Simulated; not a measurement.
# The stack of honeycomb ZnO under 2H-WSSe, shifted by two thirds of the diagonal between two gates

How do the bands of the stack of honeycomb ZnO under 2H-WSSe, shifted by two thirds of the diagonal follow a displacement field between two gates?

Main program and level: unnamed code; plane-wave DFT, PBE-D3(BJ), built-in PAW.

### 1. Starting point

The cell holds 5 atoms: 1 O, 1 Zn, 1 Se, 1 W and 1 S. Cell: a = 3.270 Å, b = 3.270 Å, c = 44.205 Å, α = 90.0°, β = 90.0°, γ = 120.0°. Regions: layer 1: honeycomb ZnO, 2 atoms (1 O and 1 Zn); layer 2: 2H-WSSe, 3 atoms (1 Se, 1 W and 1 S). Vacuum lies along c.

As a file:

```cif
data_structure
_symmetry_space_group_name_H-M 'P 1'
_symmetry_Int_Tables_number 1
_cell_length_a 3.2700
_cell_length_b 3.2700
_cell_length_c 44.2048
_cell_angle_alpha 90.000
_cell_angle_beta 90.000
_cell_angle_gamma 120.000
_cell_volume 409.35
loop_
_atom_site_label
_atom_site_type_symbol
_atom_site_fract_x
_atom_site_fract_y
_atom_site_fract_z
_atom_site_occupancy
O1 O 0.66667 0.33333 0.42529 1
Zn2 Zn 0.33333 0.66667 0.42529 1
Se3 Se 0.00000 0.00000 0.49316 1
W4 W 0.66667 0.33333 0.53638 1
S5 S 0.00000 0.00000 0.57471 1
```

### 2. Relaxation

The starting cell is a guess, so the in-plane lattice and the atoms are relaxed first, with the slab cut off from its images along the normal.

Input file input.yaml:

```yaml
crystal:
  lattice:
    - [3.27, 0.0, 0.0]
    - [-1.635, 2.8319030704, 0.0]
    - [0.0, 0.0, 44.2048128069]
  atoms:
    - { symbol: O, position: [0.6666666667, 0.3333333333, 0.4252930576] }
    - { symbol: Zn, position: [0.3333333333, 0.6666666667, 0.4252930576] }
    - { symbol: Se, position: [0.0, 0.0, 0.4931589711] }
    - { symbol: W, position: [0.6666666667, 0.3333333333, 0.5363832223] }
    - { symbol: S, position: [0.0, 0.0, 0.5747069424] }
  periodic: [true, true, false]
kpoints:
  mp_grid: { grid: [12, 12, 1] }
hamiltonian:
  xc: pbe
  dispersion: d3bj
scf:
  occupations: { method: fermi_dirac, width: 0.05 }
  convergence: { dr2_threshold: 1.0e-09 }
relax:
  f_tol: 0.004
  max_steps: 90
  cell: {}
output:
  write_potential: true
  write_density: true
  volumetric_format: npy
```

Run with:

```sh
$ dft run input.yaml --threads 4 --pin off --max-ram 12288MiB --backend cpu --events-out ev --progress --plain --runs-dir out
```

Numbers of over 12 decimals in the logs are rounded to 6 here.

Output:

```text
Warning: relax.cell: scf.convergence.dr2_threshold = 1e-9 eV is looser than the 1.81343517864e-10 eV advised for a relaxation that steers and ends on the stress (1e-10 eV for each atom of the cell: 5, times the square of relax.cell.stress_2d_tol = 0.05 N/m over 16.6 Å (the atoms' height at the walk's start and 5 Å past either face), 3.011e-2 GPa, over a crystal's default 0.05). What an SCF threshold leaves in a stress goes as its square root, and in the free energy as the threshold itself, and one threshold admits the most on a small cell: [figures from the program's tests cut] Set scf.convergence.dr2_threshold to 1.81343517864e-10 eV or tighter. [rest of the remark cut]
Engine: dft, aarch64-unknown-linux-gnu
Pseudopotentials: kind: paw
Pseudopotential: O, paw, valence charge 6, recommended cutoff 420 eV (normal), O.paw
Pseudopotential: Zn, paw, valence charge 12, recommended cutoff 420 eV (normal), Zn.paw
Pseudopotential: Se, paw, valence charge 16, recommended cutoff 420 eV (normal), Se.paw
Pseudopotential: W, paw, valence charge 14, recommended cutoff 420 eV (normal), W.paw
Pseudopotential: S, paw, valence charge 6, recommended cutoff 420 eV (normal), S.paw
Functional definition: PBE
  parameter kappa = 0.804
  parameter beta = 0.066725
  exchange = pbe_x(kappa = kappa, mu = beta*pi^2/3)
  correlation = pbe_c(beta = beta)
Crystal: 5 atoms, lattice volume = 409.351 Å³
Basis set: ecut = 420 eV, 8151 PW (Γ), exchange–correlation on 48×48×600 points (8 copies of the dense FFT grid, shifted against one another)
Bands: 33, of which v1, the nominal top of the filled ones, is band 27 counted from 1 (26 counted from 0)
Symmetry: 6 space group operations
Space group: P3m1 (ITA 156), of the structure as read, at distance tolerance 7.4e-5 Å
k-points: 19 of 144 (time reversal used)
Non-local potential: O, projectors of the file, l = 0: 2, l = 1: 2, l = 2: 1
Non-local potential: Zn, projectors of the file, l = 0: 2, l = 1: 2, l = 2: 3, l = 3: 1
Non-local potential: Se, projectors of the file, l = 0: 2, l = 1: 2, l = 2: 3, l = 3: 1
Non-local potential: W, projectors of the file, l = 0: 3, l = 1: 2, l = 2: 2, l = 3: 1
Non-local potential: S, projectors of the file, l = 0: 2, l = 1: 2, l = 2: 2
PAW form: soft (Blöchl's): semilocal exchange-correlation on the pseudo side does not see the compensation charge
PAW one-centre angular grid: O, 110 points (default); XC on 64 Gauss nodes
PAW one-centre angular grid: Zn, 590 points (default); XC on 64 Gauss nodes
PAW one-centre angular grid: Se, 590 points (default); XC on 64 Gauss nodes
PAW one-centre angular grid: W, 590 points (default); XC on 64 Gauss nodes
PAW one-centre angular grid: S, 110 points (default); XC on 64 Gauss nodes
Initial density: superposition of atomic densities (neutral atoms: chi_scale 0, normalization atom), corrected by the library's trained network
Initial wavefunctions: pseudopotential atomic-orbital guess
Functional: x = pbe(κ = 0.804, μ = 0.219515), c = pbe(β = 0.066725)
SCF iter   1: F=—  HF=-20645.210839 eV  |F-HF|=—  |Δ(HF+E_count)|=         —  Δρ=2.27e-3  dr2=8.68e-2  ethr=1.77e-3  ⟨swp⟩=15.7  Hψ=4465  notcnv=0
preconditioner: auto → Resta (q_TF=auto, 1.947 Å⁻¹)  ε∞=2.5  [insulator: Δε(μ)=1.250 eV  Ē_g=8.938 eV  σ=0.050 eV  W_gap=1.00  n_scr=26 (ndim 8)  ℏωp=11.0 eV  f_vac=0.768  D(μ)=0.00/eV (n_scr^D=0)  ε∞_Penn≈2.5  vacuum switching on, ρ_ref=5.8e-3 e/Å³]
SCF iter   2: F=—  HF=-20645.235491 eV  |F-HF|=—  |Δ(HF+E_count)|=   2.47e-2  Δρ=2.90e-3  dr2=3.39e-1  ethr=1.61e-4  ⟨swp⟩=4.3  Hψ=1481  notcnv=0  defer=20
SCF iter   3: F=—  HF=-20645.213062 eV  |F-HF|=—  |Δ(HF+E_count)|=   2.24e-2  Δρ=9.02e-4  dr2=5.43e-3  ethr=1.61e-4  ⟨swp⟩=3.3  Hψ=958  notcnv=0  defer=20
SCF iter   4: F=—  HF=-20645.214905 eV  |F-HF|=—  |Δ(HF+E_count)|=   1.84e-3  Δρ=4.81e-4  dr2=5.21e-4  ethr=1.01e-5  ⟨swp⟩=3.3  Hψ=1399  notcnv=0  defer=20
SCF iter   5: F=—  HF=-20645.214794 eV  |F-HF|=—  |Δ(HF+E_count)|=   1.11e-4  Δρ=1.02e-4  dr2=3.78e-5  ethr=9.65e-7  ⟨swp⟩=3.0  Hψ=1185  notcnv=0  defer=20
SCF iter   6: F=—  HF=-20645.214810 eV  |F-HF|=—  |Δ(HF+E_count)|=   1.58e-5  Δρ=6.83e-5  dr2=4.96e-5  ethr=7.00e-8  ⟨swp⟩=3.0  Hψ=1353  notcnv=0  defer=20
SCF iter   7: F=—  HF=-20645.214804 eV  |F-HF|=—  |Δ(HF+E_count)|=   5.91e-6  Δρ=3.28e-5  dr2=1.75e-5  ethr=7.00e-8  ⟨swp⟩=2.7  Hψ=962  notcnv=0  defer=20
SCF iter   8: F=—  HF=-20645.214800 eV  |F-HF|=—  |Δ(HF+E_count)|=   3.40e-6  Δρ=1.27e-5  dr2=7.15e-7  ethr=3.24e-8  ⟨swp⟩=3.1  Hψ=1130  notcnv=0  defer=20
SCF iter   9: F=—  HF=-20645.214659 eV  |F-HF|=—  |Δ(HF+E_count)|=   1.41e-4  Δρ=6.40e-6  dr2=1.84e-7  ethr=1.32e-9  ⟨swp⟩=3.2  Hψ=1207  notcnv=0  defer=20
SCF iter  10: F=—  HF=-20645.214659 eV  |F-HF|=—  |Δ(HF+E_count)|=   6.44e-8  Δρ=1.77e-6  dr2=1.39e-8  ethr=3.40e-10  ⟨swp⟩=2.9  Hψ=1096  notcnv=0  defer=20
SCF iter  11: F=—  HF=-20645.214659 eV  |F-HF|=—  |Δ(HF+E_count)|=   4.94e-8  Δρ=5.10e-7  dr2=2.05e-9  ethr=2.57e-11  ⟨swp⟩=3.4  Hψ=1333  notcnv=0  defer=20
SCF iter  12: F=—  HF=-20645.214659 eV  |F-HF|=—  |Δ(HF+E_count)|=   8.85e-9  Δρ=4.83e-7  dr2=1.24e-8  ethr=1.85e-12  ⟨swp⟩=12.5  Hψ=5013  notcnv=0  recentre
SCF iter  13: F=-20645.214659 eV  HF=-20645.214659 eV  |F-HF|=4.47e-10  |Δ(HF+E_count)|=   1.08e-9  Δρ=1.34e-7  dr2=1.97e-10  ethr=1.85e-12  ⟨swp⟩=9.2  Hψ=4636  notcnv=0
SCF 1 converged in 13 iterations: F = -20645.214659 eV  dr2 = 1.97e-10
  greatest PAW one-centre occupation: 1.000 electrons in one spin orbital (limit 2), on the Se atom at site 2 (counted from 0), in its partial waves of l = 2
relax step   1: F+E_penalty+E_count = -20645.21465897 eV  Δ(F+E_penalty+E_count) = +0.000e0 eV  max|allowed force component| = 2.746e0 eV/Å  Δτ_max = 0.0000 Å  P = -7.424 N/m  Ω = 409.351 Å³  fix = [c, alpha, beta]  reactions: c -0.000 N/m  (13 SCF iters, accepted)
Crystal: 5 atoms, lattice volume = 406.388 Å³
Basis set: ecut = 420 eV, 8115 PW (Γ), exchange–correlation on 48×48×600 points (8 copies of the dense FFT grid, shifted against one another)
Initial density: handed on by an earlier stage of this run
Initial wavefunctions: those handed on with the density
iter 1 solved again at ethr=4.00e-4 eV; its pass at ethr=3.10e-3 eV (dr2=2.16e-1 eV) is discarded
SCF iter   1: F=—  HF=-20645.805844 eV  |F-HF|=—  |Δ(HF+E_count)|=         —  Δρ=5.64e-3  dr2=2.27e-1  ethr=4.00e-4  ⟨swp⟩=2.1  Hψ=4541  notcnv=0
[...]
SCF iter   7: F=—  HF=-20645.779111 eV  |F-HF|=—  |Δ(HF+E_count)|=   3.88e-5  Δρ=6.61e-5  dr2=1.34e-5  ethr=1.69e-7  ⟨swp⟩=3.3  Hψ=1179  notcnv=0  defer=20
SCF iter   8: F=—  HF=-20645.779113 eV  |F-HF|=—  |Δ(HF+E_count)|=   1.10e-6  Δρ=1.74e-5  dr2=3.62e-6  ethr=2.48e-8  ⟨swp⟩=2.8  Hψ=1217  notcnv=0  defer=20
SCF iter   9: F=—  HF=-20645.778969 eV  |F-HF|=—  |Δ(HF+E_count)|=   1.43e-4  Δρ=8.75e-6  dr2=3.08e-7  ethr=6.70e-9  ⟨swp⟩=3.8  Hψ=1405  notcnv=0  defer=20
SCF iter  10: F=—  HF=-20645.778969 eV  |F-HF|=—  |Δ(HF+E_count)|=   1.58e-7  Δρ=5.13e-6  dr2=8.94e-8  ethr=5.71e-10  ⟨swp⟩=3.0  Hψ=1375  notcnv=0  defer=20
SCF iter  11: F=—  HF=-20645.778969 eV  |F-HF|=—  |Δ(HF+E_count)|=   1.80e-8  Δρ=2.92e-6  dr2=4.26e-8  ethr=1.66e-10  ⟨swp⟩=3.0  Hψ=1220  notcnv=0  defer=20
SCF iter  12: F=—  HF=-20645.778969 eV  |F-HF|=—  |Δ(HF+E_count)|=   3.86e-9  Δρ=5.26e-7  dr2=1.41e-9  ethr=7.88e-11  ⟨swp⟩=2.4  Hψ=934  notcnv=0  defer=20
SCF iter  13: F=-20645.778969 eV  HF=-20645.778969 eV  |F-HF|=1.20e-10  |Δ(HF+E_count)|=   1.44e-9  Δρ=1.44e-7  dr2=3.00e-10  ethr=1.85e-12  ⟨swp⟩=13.3  Hψ=5784  notcnv=0
SCF 3 converged in 13 iterations: F = -20645.778969 eV  dr2 = 3.00e-10
relax step   3: F+E_penalty+E_count = -20645.77896946 eV  Δ(F+E_penalty+E_count) = -1.379e-2 eV  max|allowed force component| = 1.001e-1 eV/Å  Δτ_max = 0.1910 Å  P = -0.048 N/m  Ω = 403.617 Å³  energy of the carried Pulay correction = +1.428e-3 eV  fix = [c, alpha, beta]  reactions: c -0.000 N/m  (13 SCF iters, accepted)
[...]
relax step   4: F+E_penalty+E_count = -20645.78077544 eV  Δ(F+E_penalty+E_count) = -1.806e-3 eV  max|allowed force component| = 8.074e-2 eV/Å  Δτ_max = 0.0128 Å  P = -0.034 N/m  Ω = 403.502 Å³  energy of the carried Pulay correction = +1.457e-3 eV  fix = [c, alpha, beta]  reactions: c -0.000 N/m  (9 SCF iters, accepted)
[...]
relax step   5: F+E_penalty+E_count = -20645.78571292 eV  Δ(F+E_penalty+E_count) = -4.937e-3 eV  max|allowed force component| = 2.381e-2 eV/Å  Δτ_max = 0.0671 Å  P = +0.033 N/m  Ω = 402.970 Å³  energy of the carried Pulay correction = +1.591e-3 eV  fix = [c, alpha, beta]  reactions: c +0.000 N/m  (12 SCF iters, accepted)
[...]
relax step   6: F+E_penalty+E_count = -20645.78591192 eV  Δ(F+E_penalty+E_count) = -1.990e-4 eV  max|allowed force component| = 1.585e-2 eV/Å  Δτ_max = 0.0143 Å  P = +0.003 N/m  Ω = 403.033 Å³  energy of the carried Pulay correction = +1.575e-3 eV  fix = [c, alpha, beta]  reactions: c +0.000 N/m  (11 SCF iters, accepted)
[...]
relax step   7: F+E_penalty+E_count = -20645.78596860 eV  Δ(F+E_penalty+E_count) = -5.668e-5 eV  max|allowed force component| = 1.698e-3 eV/Å  Δτ_max = 0.0076 Å  P = -0.006 N/m  Ω = 403.046 Å³  energy of the carried Pulay correction = +1.571e-3 eV  fix = [c, alpha, beta]  reactions: c -0.000 N/m  (9 SCF iters, accepted)
Initial wavefunctions: pseudopotential atomic-orbital guess (no wavefunctions were taken with the density)
iter 1 solved again at ethr=1.67e-7 eV; its pass at ethr=3.10e-3 eV (dr2=9.02e-5 eV) is discarded
SCF iter   1: F=—  HF=-20645.784553 eV  |F-HF|=—  |Δ(HF+E_count)|=         —  Δρ=3.30e-5  dr2=6.90e-7  ethr=1.67e-7  ⟨swp⟩=6.4  Hψ=7764  notcnv=0
preconditioner: auto → Resta (q_TF=auto, 1.952 Å⁻¹)  ε∞=2.4  [insulator: Δε(μ)=1.667 eV  Ē_g=9.351 eV  σ=0.050 eV  W_gap=1.00  n_scr=26 (ndim 8)  ℏωp=11.1 eV  f_vac=0.775  D(μ)=0.00/eV (n_scr^D=0)  ε∞_Penn≈2.4  vacuum switching on, ρ_ref=6.3e-3 e/Å³]
SCF iter   2: F=—  HF=-20645.784460 eV  |F-HF|=—  |Δ(HF+E_count)|=   9.37e-5  Δρ=1.92e-5  dr2=5.19e-7  ethr=1.28e-9  ⟨swp⟩=4.0  Hψ=1696  notcnv=0
SCF iter   3: F=—  HF=-20645.784460 eV  |F-HF|=—  |Δ(HF+E_count)|=   2.27e-7  Δρ=8.31e-6  dr2=9.08e-8  ethr=9.60e-10  ⟨swp⟩=2.3  Hψ=975  notcnv=0
SCF iter   4: F=—  HF=-20645.784460 eV  |F-HF|=—  |Δ(HF+E_count)|=   2.62e-8  Δρ=1.10e-6  dr2=2.90e-8  ethr=1.68e-10  ⟨swp⟩=3.4  Hψ=1307  notcnv=0
SCF iter   5: F=—  HF=-20645.784460 eV  |F-HF|=—  |Δ(HF+E_count)|=   2.46e-9  Δρ=6.14e-7  dr2=1.33e-9  ethr=5.37e-11  ⟨swp⟩=2.6  Hψ=821  notcnv=0
SCF iter   6: F=-20645.784460 eV  HF=-20645.784460 eV  |F-HF|=2.33e-10  |Δ(HF+E_count)|=  5.42e-10  Δρ=3.05e-7  dr2=1.31e-10  ethr=1.85e-12  ⟨swp⟩=17.2  Hψ=5725  notcnv=0
SCF 8 converged in 6 iterations: F = -20645.784460 eV  dr2 = 1.31e-10
relax step   8: F+E_penalty+E_count = -20645.78445983 eV  Δ(F+E_penalty+E_count) = +1.509e-3 eV  max|allowed force component| = 1.655e-3 eV/Å  Δτ_max = 0.0000 Å  P = -0.030 N/m  Ω = 403.046 Å³  fix = [c, alpha, beta]  reactions: c -0.000 N/m  stress off target by 3.02e-2 N/m on what of the cell is left free  SCF on the basis re-selected at this cell (its energy is not comparable with the rows above)  (6 SCF iters)
basis re-selected at this cell: Δ(F+E_penalty+E_count) = +1.509e-3 eV, ΔP = -0.025 N/m vs the last step (what re-selecting the basis moved, of the pressure what is left beyond the Pulay correction that the steps carried, after the strain that the cell walked since its last selection, with what the two solves' SCF thresholds leave and, on support functions, any second-order correction that the steps lacked; it is no m [...]
SCF converged after 6 iterations
Free energy (F): -20645.784460 eV
Harris-Foulkes:  -20645.784460 eV  (|F-HF|=2.33e-10)
Internal energy: -20645.784460 eV  (E = F + TS)
E sigma→0 (E₀):  -20645.784460 eV
Fermi energy:    -4.637909 eV
--- Per-component energies (eV) ---
  E_band       = -1345.484128
  E_kinetic    = 982.221189
  E_local      = -249950.967771  (includes V_loc(G=0)·N_el)
  E_nonlocal   = 99.499158
  E_hartree    = 124220.701405
  E_xc         = -678.781835
  E_vxc        = -569.987109  (∫ρ·V_xc dr)
  E_paw        = -13062.534998  (= ΣΔE_a)
  E_vpaw       = -347.652860  (= ΣTr[D̂ρ^β])
  E_aug_tail   = 0.001433  (compensation charges beyond the density's cutoff)
  E_ewald      = 117745.474033
  E_disp       = -1.397074  (pairwise vdW)
  E_smearing   = -0.000000  (= −TS)
  E_closure    = -0.000000  (closes the sum)
  Σ components = -20645.784460   (vs F -20645.784460, Δ=0.00e0)
--- Forces (eV/Å), atoms counted from 1 ---
  atom   1  O      0.00000000    -0.00000000    -0.00097941
  atom   2  Zn     0.00000000     0.00000000    -0.00036909
  atom   3  Se     0.00000000     0.00000000     0.00165465
  atom   4  W      0.00000000    -0.00000000     0.00058600
  atom   5  S      0.00000000     0.00000000    -0.00089271
  max |Σ_I F_I| component: 5.55e-7 eV/Å
--- 2D stress c σ (N/m, compression-positive) ---
       -0.030158      -0.000000       0.000000
        0.000000      -0.030158       0.000000
        0.000000       0.000000      -0.000000
  P = ½ c Tr σ = -0.0302 N/m
--- Band table (eV; the first three rows and the last of 19) ---
  k-point 0: bands = [... 23 lower, -6.8087, -5.5871, -5.4796, -5.4796, -3.2927, -2.6037, -2.6037, -2.3747, ... 2 higher]
  k-point 1: bands = [... 23 lower, -6.7415, -5.8684, -5.6046, -5.5824, -3.1362, -2.7215, -2.5568, -2.5423, ... 2 higher]
  k-point 2: bands = [... 23 lower, -6.9264, -6.4745, -5.9454, -5.8505, -3.3893, -2.7915, -2.7649, -2.0697, ... 2 higher]
  k-point 18: bands = [... 23 lower, -8.7842, -7.8139, -6.3289, -5.5426, -3.8125, -2.5614, -1.7686, -0.3201, ... 2 higher]
  the weakly bound empty levels are not read free of the cell's end (no_gap_told)
--- Relaxed structure (7 steps of the walk, 7 accepted, 1 SCFs on fresh bases) ---
  F+E_penalty+E_count = -20645.78445983 eV   max|allowed force component| = 1.655e-3 eV/Å   (the final SCF, on the basis selected at the relaxed cell)
  cell:  # Å, volume = 403.0463 Å³
    - [3.244721, 0, 0]
    - [-1.622361, 2.810011, 0]
    - [0, 0, 44.2048128069]
  atoms:
    - { symbol: O, position: [0.666667, 0.333333, 0.427116] }
    - { symbol: Zn, position: [0.333333, 0.666667, 0.427976] }
    - { symbol: Se, position: [-3.0553874043387204e-17, -1.4802973661453382e-17, 0.495910] }
    - { symbol: W, position: [0.666667, 0.333333, 0.534562] }
    - { symbol: S, position: [-3.8745234927323646e-17, -1.4802973661453382e-17, 0.569271] }
```

It took 69 s on 4 threads of Arm Neoverse V1, shared host; peak memory 0.94 GiB.

Relaxation path:

```tsv
step	energy less that of the first step (eV)	largest force component (eV/Å)	volume (Å³)
1	0.0000	2.7460	409.35
2	-0.5505	0.7408	406.39
3	-0.5643	0.1001	403.62
4	-0.5661	0.0807	403.50
5	-0.5711	0.0238	402.97
6	-0.5713	0.0159	403.03
7	-0.5713	0.0017	403.05
8*	-0.5698	0.0017	403.05
```

Relaxation steps marked * repeat the geometry before them on a plane-wave basis chosen anew for their cell, so energy and pressure can jump there.

Forces are held to the 6 operations that the run works with; a distortion that breaks them can't arise in this run.

```tsv
cell as run	before	after	change
a (Å)	3.270	3.245	-0.8 %
b (Å)	3.270	3.245	-0.8 %
```

The atoms that moved most (Å, along periodic axes as changes of fractional coordinates times the final cell, across vacuum about the mean position):

```tsv
atom	dx	dy	dz	length
S5	0.000	0.000	-0.240	0.240
Se3	0.000	0.000	0.122	0.122
Zn2	0.000	0.000	0.119	0.119
O1	0.000	0.000	0.081	0.081
W4	0.000	0.000	-0.081	0.081
```

Final coordinates:

```xyz
5
Lattice="3.2447 0.0000 0.0000 -1.6224 2.8100 0.0000 0.0000 0.0000 44.2048" Properties=species:S:1:pos:R:3
O     1.6224    0.9367   18.8806
Zn    0.0000    1.8733   18.9186
Se    0.0000    0.0000   21.9216
W     1.6224    0.9367   23.6302
S     0.0000    0.0000   25.1645
```

The lattice constant a goes from 3.270 to 3.245 Å.

[end of part 1 of 3]

[Logs are printed without paths, hosts, clocks, repeated set-up lines and the standing remarks that a program may print on its own settings, such as how far it seeks lower states.]

[Hosts, paths, dates, database ids (printed as entryN), source tags and the programs' standing remarks are cut or masked in the printed files.]

[Maps of the electrostatic potential energy from the program leave out the sawtooth potential of an applied field or a dipole correction, so their vacuum need not be flat; planar profiles and work functions include it.]
